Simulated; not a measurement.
# Au(110) / 3 × (3 Pd(110), 3 Au(110)) / Au(110): do interface resistances add?, part 2 of 2

Wanted: transmission through repeats of Au(110) / 3 × (3 Pd(110), 3 Au(110)) / Au(110).

unnamed code; plane-wave DFT, PBE, PAW files; ballistic transport by layer matching (Landauer), zero bias; PAW set soft_1 (the session's first sound run).

So far, transmission per spin nearest the Fermi level: step 2 (with 3 films) 0.881; step 3 (34 atoms, bilayers 4) 0.836.

## (4) With 5 films, bilayers 5

The stack now holds 5 films; the k-mesh follows the cell, and the energies span -0.27 to 0.27 eV.

System of this step: Au(110) / 5 × (3 Pd(110), 3 Au(110)) / Au(110). The cell holds 40 atoms: 25 Au and 15 Pd. Cell: a = 2.884 Å, b = 4.078 Å, c = 54.813 Å, α = 90.0°, β = 90.0°, γ = 90.0°. It derives from Au and Pd. Regions: lead, 13 atoms (13 Au); films, 27 atoms (15 Pd and 12 Au). The structure is stacked along c, and the current runs across the ab planes.

input.yaml

```yaml
crystal:
  lattice:
    - [2.8837582304, 0.0, 0.0]
    - [0.0, 4.07825, 0.0]
    - [0.0, 0.0, 54.8133529408]
  atoms:
    - { symbol: Au, position: [0.0, 0.0, 0.0131526265] }
    - { symbol: Au, position: [0.5, 0.5, 0.0394578795] }
    - { symbol: Au, position: [0.0, 0.0, 0.0657631324] }
    - { symbol: Au, position: [0.5, 0.5, 0.0920683854] }
    - { symbol: Au, position: [0.0, 0.0, 0.1183736384] }
    - { symbol: Au, position: [0.5, 0.5, 0.1446788913] }
    - { symbol: Pd, position: [0.0, 0.0, 0.169243807] }
    - { symbol: Pd, position: [0.5, 0.5, 0.1920683854] }
[... 28 atom lines left out ...]
    - { symbol: Au, position: [0.0, 0.0, 0.9079316146] }
    - { symbol: Au, position: [0.5, 0.5, 0.9342368676] }
    - { symbol: Au, position: [0.0, 0.0, 0.9605421205] }
    - { symbol: Au, position: [0.5, 0.5, 0.9868473735] }
kpoints:
  mp_grid: { grid: [13, 9, 1] }
hamiltonian:
  xc: pbe
  pseudopotentials: { kind: paw, paw: { folder: soft_1 } }
scf:
  occupations: { method: fermi_dirac, width: 0.1 }
output:
  transmission:
    leads: [[0, 1]]
    kmesh: [26, 18]
    e_range: [-0.27, 0.27]
    de: 0.036
  write_potential: true
  write_density: true
  volumetric_format: npy
```

Command:

```console
$ dft run input.yaml --threads 4 --pin off --max-ram 8192MiB --backend cpu --events-out ev --progress --plain --runs-dir out
```

The job ended after 13 min (4 threads of AMD EPYC 7B13 (Zen 3), shared host; peak memory 6.6 GiB; 48 min of CPU time).

This step gave:

- free energy: -433373.7181 eV
- energy at zero smearing: -433373.2998 eV
- Fermi energy: 20.22 eV
- step of the lead's potential: 3.3 meV
- conductance of the junction: 5.65e14 S/m²
- junction conductance per cell: 0.8582 G₀
- estimated errors of the junction's conductance: 0.1, 0.2, 7.3, 2.1, 0 % (energy step, band edges, k-mesh, leads' steps, distance from neutral)
- area resistance that the stack adds (contact term taken off, spin by spin): 0.6783 fΩ m²

Per spin. Transmission, zone mean against energy, zero at the Fermi level:

```
energy (eV)  transmission, zone mean
     -0.270                    0.759
     -0.234                    0.756
     -0.198                    0.778
     -0.162                    0.758
     -0.126                    0.767
     -0.090                    0.791
     -0.054                    0.805
     -0.018                    0.847
      0.018                    0.876
      0.054                    0.892
      0.090                    0.926
      0.126                    0.966
      0.162                    0.994
      0.198                    0.993
      0.234                     1.01
      0.270                     1.00
```

The conductance of the junction is 5.7e14 S/m², 0.51 % under the 5.7e14 S/m² of the last finished run, within the error estimates, leads' steps apart, of 7 and 7.3 %.

## (5) All levels side by side

Times are for 4 threads of AMD EPYC 7B13 (Zen 3), shared host. The runs compared:

```
no.  bilayers  area resistance that the stack adds (contact term taken off, spin by spin) (fΩ m²)  conductance of the junction (S/m²)     time  memory (GiB)
  1         3                                                                              0.6291                             5.82e14   13 min           4.7
  2         4                                                                              0.6695                             5.68e14  9.5 min           6.7
  3         5                                                                              0.6783                             5.65e14   13 min           6.6
```

## (6) With 4 films

A repeat with a changed input, to see how far the result depends on it.

This step: plane-wave DFT, LDA, PAW files; ballistic transport by layer matching (Landauer), zero bias; changed: hamiltonian.xc = "lda"; PAW set soft_1.

System of this step: Au(110) / 4 × (3 Pd(110), 3 Au(110)) / Au(110). The cell holds 34 atoms: 22 Au and 12 Pd. Cell: a = 2.884 Å, b = 4.078 Å, c = 46.734 Å, α = 90.0°, β = 90.0°, γ = 90.0°. It derives from Au and Pd. Regions: lead, 13 atoms (13 Au); films, 21 atoms (12 Pd and 9 Au). The structure is stacked along c, and the current runs across the ab planes.

input.yaml

```yaml
crystal:
  lattice:
    - [2.8837582304, 0.0, 0.0]
    - [0.0, 4.07825, 0.0]
    - [0.0, 0.0, 46.734440583]
  atoms:
    - { symbol: Au, position: [0.0, 0.0, 0.0154263012] }
    - { symbol: Au, position: [0.5, 0.5, 0.0462789036] }
    - { symbol: Au, position: [0.0, 0.0, 0.0771315061] }
    - { symbol: Au, position: [0.5, 0.5, 0.1079841085] }
    - { symbol: Au, position: [0.0, 0.0, 0.1388367109] }
    - { symbol: Au, position: [0.5, 0.5, 0.1696893134] }
    - { symbol: Pd, position: [0.0, 0.0, 0.198500729] }
    - { symbol: Pd, position: [0.5, 0.5, 0.2252709579] }
[... 22 atom lines left out ...]
    - { symbol: Au, position: [0.0, 0.0, 0.8920158915] }
    - { symbol: Au, position: [0.5, 0.5, 0.9228684939] }
    - { symbol: Au, position: [0.0, 0.0, 0.9537210964] }
    - { symbol: Au, position: [0.5, 0.5, 0.9845736988] }
kpoints:
  mp_grid: { grid: [13, 9, 1] }
hamiltonian:
  xc: lda
  pseudopotentials: { kind: paw, paw: { folder: soft_1 }, xc_functional: pbe }
scf:
  occupations: { method: fermi_dirac, width: 0.1 }
output:
  transmission:
    leads: [[0, 1]]
    kmesh: [26, 18]
    e_range: [-0.27, 0.27]
    de: 0.036
  write_potential: true
  write_density: true
  volumetric_format: npy
```

Wall time 9.2 min (4 threads); peak memory 6.7 GiB.

Numbers from this step:

- free energy: -365196.4798 eV
- energy at zero smearing: -365196.1217 eV
- Fermi energy: 19.85 eV
- step of the lead's potential: 3.4 meV
- ballistic conductance of the lead: 9.18e14 S/m²
- estimated errors of the lead's conductance: 0, 4.8, 0 % (band edges, k-mesh, distance from neutral)
- lead conductance per cell: 1.394 G₀
- conductance of the junction: 5.66e14 S/m²
- junction conductance per cell: 0.8585 G₀
- estimated errors of the junction's conductance: 0.4, 0, 7, 2.1, 1.3 % (energy step, band edges, k-mesh, leads' steps, distance from neutral)
- area resistance that the stack adds (contact term taken off, spin by spin): 0.6788 fΩ m²

Per spin. Transmission, zone mean against energy, zero at the Fermi level:

```
energy (eV)  transmission, zone mean
     -0.270                    0.780
     -0.234                    0.783
     -0.198                    0.785
     -0.162                    0.778
     -0.126                    0.785
     -0.090                    0.800
     -0.054                    0.800
     -0.018                    0.842
      0.018                    0.881
      0.054                    0.910
      0.090                    0.930
      0.126                    0.965
      0.162                    0.985
      0.198                     1.02
      0.234                     1.02
      0.270                     1.03
```

With the changed settings the conductance of the junction moves by -0.47 % from the earlier run's 5.7e14 S/m².

## (7) Summary of results

```
area resistance, 3 films : 0.629 fΩ m²
area resistance, 4 films : 0.669 fΩ m²
area resistance, 5 films : 0.678 fΩ m²
```

**Reading.** The stack adds 0.63 fΩ m² with 3 films and 0.68 fΩ m² with 5. From 4 films on no step exceeds the two runs' error estimates together, so further interfaces add little that these runs resolve. Atoms sit on ideal sites and aren't relaxed. Spin-orbit coupling is left out, which matters for Au. Pd(110) is stretched by 4.8 % in plane to fit Au(110), at its own atomic volume.

[Logs are printed without paths, hosts, clocks, repeated set-up lines and the standing remarks that a program may print on its own settings, such as how far it seeks lower states.]

[Hosts, paths, dates, database ids (printed as entryN), source tags and the programs' standing remarks are cut or masked in the printed files.]
